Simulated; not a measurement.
# Simulated STM of Cu(110)-(2x1)-Fe surface alloy, part 3 of 3

Aim: Tersoff-Hamann images and vacuum spectra of Cu(110)-(2x1)-Fe surface alloy.

Plane-wave DFT, PBE-D3(BJ), built-in PAW (the session's first sound run).

So far, work function, upper face (eV): step 2 (relaxing the slab) 3.98.

### Step 3. Band densities for the images (continued)

Level of this step: plane-wave DFT, PBE-D3(BJ), built-in PAW; Tersoff-Hamann images.

Band density in the cb plane at fractional x = 0.000, with atoms of Cu and Fe within 0.2 Å of it.

Values in Å⁻³, 8 rows by 16 columns, each cell a mean:
```
0.0 0.0 0.0 0.1 0.0 0.1 0.0 0.0 0.1 0.0 0.0 0.0 0.0 0.0 0.0 0.0
0.0 0.0 0.0 0.0 0.0 0.0 0.0 0.0 0.0 0.0 0.0 0.0 0.0 0.0 0.0 0.0
0.0 0.0 0.0 0.0 0.0 0.0 0.0 0.0 0.2 0.0 0.0 0.0 0.0 0.0 0.0 0.0
0.0 0.0 0.1 0.2 0.0 0.3 0.1 0.2 1.1 0.1 0.0 0.0 0.0 0.0 0.0 0.0
0.0 0.0 0.0 0.1 0.0 0.1 0.0 0.1 0.7 0.0 0.0 0.0 0.0 0.0 0.0 0.0
0.0 0.0 0.0 0.0 0.0 0.0 0.0 0.0 0.1 0.0 0.0 0.0 0.0 0.0 0.0 0.0
0.0 0.0 0.0 0.0 0.0 0.0 0.0 0.0 0.0 0.0 0.0 0.0 0.0 0.0 0.0 0.0
0.0 0.0 0.1 0.2 0.0 0.3 0.1 0.1 0.2 0.0 0.0 0.0 0.0 0.0 0.0 0.0
```
Columns run along c (16.0 Å, from fractional 0.25 to 0.96 of the cell), rows up along b (5.1 Å). Atoms in or near the plane, at fractional coordinates: Cu at (0.38, 0.00), Cu at (0.38, 0.50), Cu at (0.49, 0.00), Cu at (0.49, 0.50), Cu at (0.60, 0.00), Fe at (0.61, 0.50).

By hand: a state at energy E under a flat barrier decays with κ = 0.512 √(barrier in eV) Å⁻¹. For the window at +0.3 V the mean barrier is 4.00 − (+0.15) = 3.85 eV, so κ = 1.00 Å⁻¹ for states at the zone centre; the fit gives 1.15 Å⁻¹. It is larger, as for states with momentum along the surface, which decay faster.

Over the biases and setpoints the corrugation runs from 0.12 to 0.81 Å.

### Step 4. A changed input

A run with a changed input: it repeats the earlier run that gave the images with kpoints.mp_grid.grid from [16, 12, 1] to [4, 3, 1]; its output block differs too.

File input.yaml:

```yaml
crystal:
  lattice:
    - [3.61, 0.0, 0.0]
    - [0.0, 5.1053109602, 0.0]
    - [0.0, 0.0, 22.4053109602]
  atoms:
    - { symbol: Cu, position: [0.0, 0.0, 0.3793743374] }
    - { symbol: Cu, position: [0.0, 0.5, 0.3793743374] }
    - { symbol: Cu, position: [0.5, 0.25, 0.4363397481] }
    - { symbol: Cu, position: [0.5, 0.75, 0.4363397481] }
    - { symbol: Cu, position: [0.0, 0.0, 0.490480304] }
    - { symbol: Cu, position: [0.0, 0.5, 0.4923179879] }
    - { symbol: Cu, position: [0.5, 0.2501063519, 0.5498488454] }
    - { symbol: Cu, position: [0.5, 0.7498936481, 0.5498488454] }
    - { symbol: Cu, position: [0.0, 0.0, 0.6001827966] }
    - { symbol: Fe, position: [0.0, 0.5, 0.6076606592], spin: 3.0 }
magnetization:
  spin_polarized: true
kpoints:
  mp_grid: { grid: [4, 3, 1] }
hamiltonian:
  xc: pbe
  dispersion: d3bj
scf:
  occupations: { method: fermi_dirac, width: 0.05 }
  convergence: { dr2_threshold: 1.0e-09 }
  n_extra_bands: 22
efield:
  axis: 3
  dipole_correction: true
  ramp_position: 0.97
  ramp_width: 0.06
output:
  band_densities: [{ e_range: [-1.0, 0] }, { e_range: [0, 1.0] }]
  write_potential: true
  write_density: true
  volumetric_format: npy
```

Run with:

```bash
$ dft run input.yaml --threads 4 --pin off --max-ram 6144MiB --backend cpu --events-out ev --progress --plain --runs-dir out
```

Numbers of over 12 decimals in the logs are rounded to 6 here.

Log:

```text
[...]
Crystal: 10 atoms, lattice volume = 412.934 Å³
Basis set: ecut = 420 eV, 8047 PW (Γ)
Bands: 116, of which v1, the nominal top of the filled ones, is band 94 counted from 1 (93 counted from 0)
Symmetry: 4 space group operations
k-points: 6 of 12
[...]
Starting moments: Σ|m| = 3 μB on 1 of 10 sites
[...]
SCF iter   1: F=—  HF=-64113.270370 eV  |F-HF|=—  |Δ(HF+E_count)|=         —  Δρ=7.20e-2 (↑6.47e-2 ↓7.20e-2)  dr2=5.31e1  dr2_m=1.65e-1  M=3.345 μB ∫|m|=3.488 μB  β_m=1.00  ethr=3.10e-3  p=0.000 e·Å  D=4.11e-8 V/Å  ΔV_dip=-0.00 eV  dr2_dipole=8.40e-1  V_vac-E_F(+/−)=4.47/4.47 eV  ⟨swp⟩=8.4  Hψ=6208  notcnv=0  defer=34
[...]
SCF iter  28: F=-64106.136602 eV  HF=-64106.136602 eV  |F-HF|=4.66e-10  |Δ(HF+E_count)|=  1.38e-10  Δρ=2.59e-7 (↑8.22e-8 ↓2.59e-7)  dr2=3.93e-10  dr2_m=6.23e-11  M=3.228 μB ∫|m|=3.721 μB  ethr=1.00e-12  p=0.022 e·Å  D=9.46e-3 V/Å  ΔV_dip=-0.21 eV  dr2_dipole=3.24e-11  V_vac-E_F(+/−)=4.00/4.22 eV  ⟨swp⟩=15.4  Hψ=5359  notcnv=0
[...]
SCF 1 converged in 28 iterations: F = -64106.136602 eV  dr2 = 3.93e-10
[...]
Symmetry: 2 space group operations
k-points: 6 of 12 (time reversal used)
[...]
SCF iter   1: F=—  HF=-64106.136602 eV  |F-HF|=—  |Δ(HF+E_count)|=         —  Δρ=2.59e-7 (↑8.31e-8 ↓2.59e-7)  dr2=3.94e-10  dr2_m=6.22e-11  M=3.228 μB ∫|m|=3.721 μB  ethr=1.00e-12  p=0.022 e·Å  D=9.46e-3 V/Å  ΔV_dip=-0.21 eV  dr2_dipole=3.23e-11  V_vac-E_F(+/−)=4.00/4.22 eV  ⟨swp⟩=1.0  Hψ=5283  notcnv=0
efield: sawtooth ramp at fractional position 0.9700 (kept from the solve that this one continues, or follows in the run), width 0.0600; the density the first Hamiltonian is built on has a dipole p = 0.022 e·Å; the dipole correction subtracts the counter field D = 9.46e-3 V/Å, which shifts the + side's vacuum level by -0.21 eV against the − side's; the planar-averaged density in the ramp window peaks in size at 5.7e-6 e/Å³
[...]
SCF iter   2: F=—  HF=-64106.136639 eV  |F-HF|=—  |Δ(HF+E_count)|=   3.64e-5  Δρ=1.70e-4 (↑1.16e-4 ↓1.70e-4)  dr2=2.13e-4  dr2_m=9.89e-6  M=3.231 μB ∫|m|=3.718 μB  ethr=5.35e-7  p=0.021 e·Å  D=9.36e-3 V/Å  ΔV_dip=-0.21 eV  dr2_dipole=2.51e-6  V_vac-E_F(+/−)=4.00/4.21 eV  ⟨swp⟩=1.0  Hψ=4692  notcnv=0
[...]
SCF iter   9: F=-64106.136630 eV  HF=-64106.136630 eV  |F-HF|=2.98e-10  |Δ(HF+E_count)|=  3.71e-10  Δρ=7.47e-8 (↑5.46e-8 ↓7.47e-8)  dr2=1.60e-10  dr2_m=2.03e-12  M=3.236 μB ∫|m|=3.718 μB  ethr=1.00e-12  p=0.022 e·Å  D=9.47e-3 V/Å  ΔV_dip=-0.21 eV  dr2_dipole=5.10e-12  V_vac-E_F(+/−)=4.00/4.21 eV  ⟨swp⟩=2.0  Hψ=3897  notcnv=0
an SCF along what the orbitals of the run's state read of its open shells (or to have them read: on a GPU, or by another smearing), with 2 of the crystal's symmetry operations given up, reached no lower state that the run goes on to. This is no proof of a minimum
[...]
SCF converged after 28 iterations
Magnetization: 3.2277 μB (95.1139 up, 91.8861 down)
Absolute magnetization: 3.7367 μB (∫|ρ↑−ρ↓|, with the PAW one-centre terms)
[...]
Per-site moments (μB) at R_I (Å): [(0.0080656, 1.026863), (0.00956371, 1.043847), (-0.000504202, 1.040162), (-0.000504202, 1.040162), (-0.012091, 1.013891), (0.024101, 1.043847), (0.029616, 1.023818), (0.029616, 1.023818), (0.038713, 1.013891), (3.006790, 1.055236)]
Free energy (F): -64106.136602 eV
[...]
Internal energy: -64106.082547 eV  (E = F + TS)
E sigma→0 (E₀):  -64106.109575 eV
Entropy (-TS):   -0.054056 eV (-5.406 meV/atom)
Fermi energy:    1.968201 eV
Dipole field:    D = 0.009468 V/Å  (p = 0.021606 e·Å, saw-weighted, corrected)
Work function:   Φ+ = 4.0041 eV   Φ− = 4.2162 eV
[...]
--- Band table (eV; the first three rows and the last of 12) ---
  k-point 0 ↑: bands = [... 90 lower, 0.5184, 0.5229, 0.5994, 1.8600, 2.0019, 2.3031, 2.7821, 2.7909, ... 18 higher]
  k-point 1 ↑: bands = [... 90 lower, 0.3439, 0.4166, 0.4634, 0.4858, 0.9032, 1.9729, 2.9342, 4.4987, ... 18 higher]
  k-point 2 ↑: bands = [... 90 lower, 0.5042, 0.5388, 0.7496, 1.7650, 1.9573, 2.1432, 2.7041, 3.5147, ... 18 higher]
  k-point 5 ↓: bands = [... 90 lower, 1.3101, 1.7800, 2.1530, 2.1935, 2.5036, 2.5077, 2.8158, 3.1941, ... 18 higher]
--- Band densities, each state counted as filled ---
  window                                       electrons  max residual (eV)  cut levels
  e_range: [-1, 0]                   1.833333 + 3.250000             3.1e-6           0
  e_range: [0, 1]                    2.083333 + 3.833333             4.7e-4           0
```

Elapsed: 2.7 min, on 4 threads of Arm Neoverse V2, shared host; peak memory 1.7 GiB; 11 min of CPU time.

```
                                                 quantity  this run  earlier run  difference
                           work function, upper face (eV)     4.004        3.998      0.0058
                           work function, lower face (eV)     4.216        4.237      -0.020
                            dipole along the normal (e·Å)   0.02161      0.02428     -0.0027
                                        total moment (μB)     3.228        3.249      -0.021
                             decay constant at -1 V (Å⁻¹)     1.135        1.134      0.0013
               corrugation at -1 V, setpoint from 3 Å (Å)    0.3259       0.3227      0.0032
corrugation at -1 V, setpoint from 3 Å, polarised tip (Å)    0.3392       0.3558      -0.017
                             decay constant at +1 V (Å⁻¹)    0.9538       0.9567     -0.0029
               corrugation at +1 V, setpoint from 3 Å (Å)    0.4887       0.4643       0.024
```

What moves beyond 0.01 in its unit (for the dipole 0.5 % and 5e-5 e·Å, for corrugations under 0.1 Å a tenth of their size): dipole along the normal (-0.00268 e·Å), corrugation at +1 V, setpoint from 3 Å (+0.0244 Å), work function, lower face (-0.0205 eV), corrugation at -1 V, setpoint from 3 Å, polarised tip (-0.0167 Å) and total moment (-0.0214 μB).

The change shows in the results, which are not taken further.

### Step 5. The same run with other settings

This step: plane-wave DFT, PBE-D3(BJ), built-in PAW; Tersoff-Hamann images, but for the change named below.

Another changed input: it repeats the earlier run that gave the images with hamiltonian.dispersion from d3bj to d4 and kpoints.mp_grid.grid from [16, 12, 1] to [13, 10, 1]; its output block differs too.

Changes to input.yaml since step 4:

```diff
@@ -19,6 +19,6 @@
 kpoints:
-  mp_grid: { grid: [4, 3, 1] }
+  mp_grid: { grid: [13, 10, 1] }
 hamiltonian:
   xc: pbe
-  dispersion: d3bj
+  dispersion: d4
 scf:
```

Log:

```text
[...]
Crystal: 10 atoms, lattice volume = 412.934 Å³
Basis set: ecut = 420 eV, 8047 PW (Γ)
Bands: 116, of which v1, the nominal top of the filled ones, is band 94 counted from 1 (93 counted from 0)
Symmetry: 4 space group operations
k-points: 42 of 130
[...]
Starting moments: Σ|m| = 3 μB on 1 of 10 sites
[...]
SCF iter   1: F=—  HF=-64113.179124 eV  |F-HF|=—  |Δ(HF+E_count)|=         —  Δρ=7.15e-2 (↑6.46e-2 ↓7.15e-2)  dr2=5.27e1  dr2_m=1.60e-1  M=3.232 μB ∫|m|=3.427 μB  β_m=1.00  ethr=3.10e-3  p=0.000 e·Å  D=4.11e-8 V/Å  ΔV_dip=-0.00 eV  dr2_dipole=8.20e-1  V_vac-E_F(+/−)=4.45/4.45 eV  ⟨swp⟩=8.3  Hψ=43431  notcnv=0  defer=355
[...]
SCF iter  22: F=-64106.148118 eV  HF=-64106.148118 eV  |F-HF|=3.49e-10  |Δ(HF+E_count)|=  2.91e-11  Δρ=2.33e-7 (↑1.75e-7 ↓2.33e-7)  dr2=3.29e-10  dr2_m=4.50e-11  M=3.221 μB ∫|m|=3.679 μB  ethr=1.00e-12  p=0.024 e·Å  D=1.06e-2 V/Å  ΔV_dip=-0.24 eV  dr2_dipole=1.35e-12  V_vac-E_F(+/−)=3.99/4.23 eV  ⟨swp⟩=14.5  Hψ=45941  notcnv=0
[...]
SCF 1 converged in 22 iterations: F = -64106.148118 eV  dr2 = 3.29e-10
[...]
SCF converged after 22 iterations
Magnetization: 3.2206 μB (95.1103 up, 91.8897 down)
Absolute magnetization: 3.6909 μB (∫|ρ↑−ρ↓|, with the PAW one-centre terms)
[...]
Per-site moments (μB) at R_I (Å): [(0.000635849, 1.026863), (0.00259763, 1.043847), (-0.00805139, 1.040162), (-0.00805139, 1.040162), (-0.012459, 1.013891), (0.020985, 1.043847), (0.032132, 1.023818), (0.032132, 1.023818), (0.047246, 1.013891), (3.005682, 1.055236)]
Free energy (F): -64106.148118 eV
[...]
Internal energy: -64106.101483 eV  (E = F + TS)
E sigma→0 (E₀):  -64106.124801 eV
Entropy (-TS):   -0.046635 eV (-4.664 meV/atom)
Fermi energy:    1.972570 eV
Dipole field:    D = 0.010629 V/Å  (p = 0.024255 e·Å, saw-weighted, corrected)
Work function:   Φ+ = 3.9937 eV   Φ− = 4.2319 eV
[...]
--- Band table (eV; the first three rows and the last of 84) ---
  k-point 0 ↑: bands = [... 90 lower, 0.5295, 0.5459, 0.6070, 1.8361, 2.0046, 2.2990, 2.7746, 2.7830, ... 18 higher]
  k-point 1 ↑: bands = [... 90 lower, 0.4760, 0.5152, 0.6382, 1.2286, 1.7804, 2.3644, 2.8518, 3.3961, ... 18 higher]
  k-point 2 ↑: bands = [... 90 lower, 0.4671, 0.4863, 0.7132, 0.7573, 0.9685, 2.5329, 2.7682, 3.9707, ... 18 higher]
  k-point 41 ↓: bands = [... 90 lower, 1.4467, 1.7788, 1.7859, 2.1675, 2.3177, 2.5168, 2.9809, 3.1630, ... 18 higher]
--- Band densities, each state counted as filled ---
  window                                       electrons  max residual (eV)  cut levels
  e_range: [-1, 0]                   1.653846 + 2.969231             2.3e-6           0
  e_range: [0, 1]                    1.815385 + 4.276923             5.0e-4           0
```

Wall time 4.8 min (4 threads); peak memory 4.1 GiB.

```
                                                 quantity  this run  earlier run  difference
                           work function, upper face (eV)     3.994        3.998     -0.0046
                           work function, lower face (eV)     4.232        4.237     -0.0049
                            dipole along the normal (e·Å)   0.02425      0.02428     -3.0e-5
                                        total moment (μB)     3.221        3.249      -0.029
                             decay constant at -1 V (Å⁻¹)     1.132        1.134     -0.0015
               corrugation at -1 V, setpoint from 3 Å (Å)    0.3387       0.3227       0.016
corrugation at -1 V, setpoint from 3 Å, polarised tip (Å)    0.3732       0.3558       0.017
                             decay constant at +1 V (Å⁻¹)    0.9531       0.9567     -0.0036
               corrugation at +1 V, setpoint from 3 Å (Å)    0.4508       0.4643      -0.013
```

What moves beyond 0.01 in its unit (for the dipole 0.5 % and 5e-5 e·Å, for corrugations under 0.1 Å a tenth of their size): corrugation at -1 V, setpoint from 3 Å, polarised tip (+0.0173 Å), corrugation at -1 V, setpoint from 3 Å (+0.0161 Å), total moment (-0.0285 μB) and corrugation at +1 V, setpoint from 3 Å (-0.0135 Å).

The change shows in the results, which are not taken further.

### Step 6. Results

```
work function                                                         : 4.00 eV
filled states, sample bias -0.3 V, setpoint the mean density at 3 Å   : corrugation 0.57 Å, highest over Fe
filled states, sample bias -0.3 V, setpoint the mean density at 4.5 Å : corrugation 0.22 Å, highest over Fe
filled states, sample bias -1 V, setpoint the mean density at 3 Å     : corrugation 0.32 Å, highest over Fe
filled states, sample bias -1 V, setpoint the mean density at 4.5 Å   : corrugation 0.13 Å, highest over Fe
filled states, sample bias -2 V, setpoint the mean density at 3 Å     : corrugation 0.30 Å, highest over Fe
filled states, sample bias -2 V, setpoint the mean density at 4.5 Å   : corrugation 0.12 Å, highest over Fe
empty states, sample bias +0.3 V, setpoint the mean density at 3 Å    : corrugation 0.81 Å, highest over Fe
empty states, sample bias +0.3 V, setpoint the mean density at 4.5 Å  : corrugation 0.59 Å, highest over Fe
empty states, sample bias +1 V, setpoint the mean density at 3 Å      : corrugation 0.46 Å, highest over Fe
empty states, sample bias +1 V, setpoint the mean density at 4.5 Å    : corrugation 0.18 Å, highest over Fe
empty states, sample bias +2 V, setpoint the mean density at 3 Å      : corrugation 0.65 Å, highest over Fe
empty states, sample bias +2 V, setpoint the mean density at 4.5 Å    : corrugation 0.32 Å, highest over Fe
```

In words: The bright spots lie over Fe in the filled states and over Fe in the empty states, with corrugations from 0.12 to 0.81 Å. Between 3 and 5 Å the density falls as exp(−2κz) with κ from 0.94 to 1.16 Å⁻¹, so the current drops by a factor of 6.5 to 10 per ångström. A spin-polarised tip changes the corrugation; over all biases run the largest change is from 0.81 to 0.69 Å. The Tersoff-Hamann model takes an s-wave tip and leaves out forces between tip and sample. The in-plane cell was held at the value typed in, not relaxed. The magnetic order is the one reached from the typed start; other orders were not compared.

[Logs are printed without paths, hosts, clocks, repeated set-up lines and the standing remarks that a program may print on its own settings, such as how far it seeks lower states.]

[Hosts, paths, dates, database ids (printed as entryN), source tags and the programs' standing remarks are cut or masked in the printed files.]
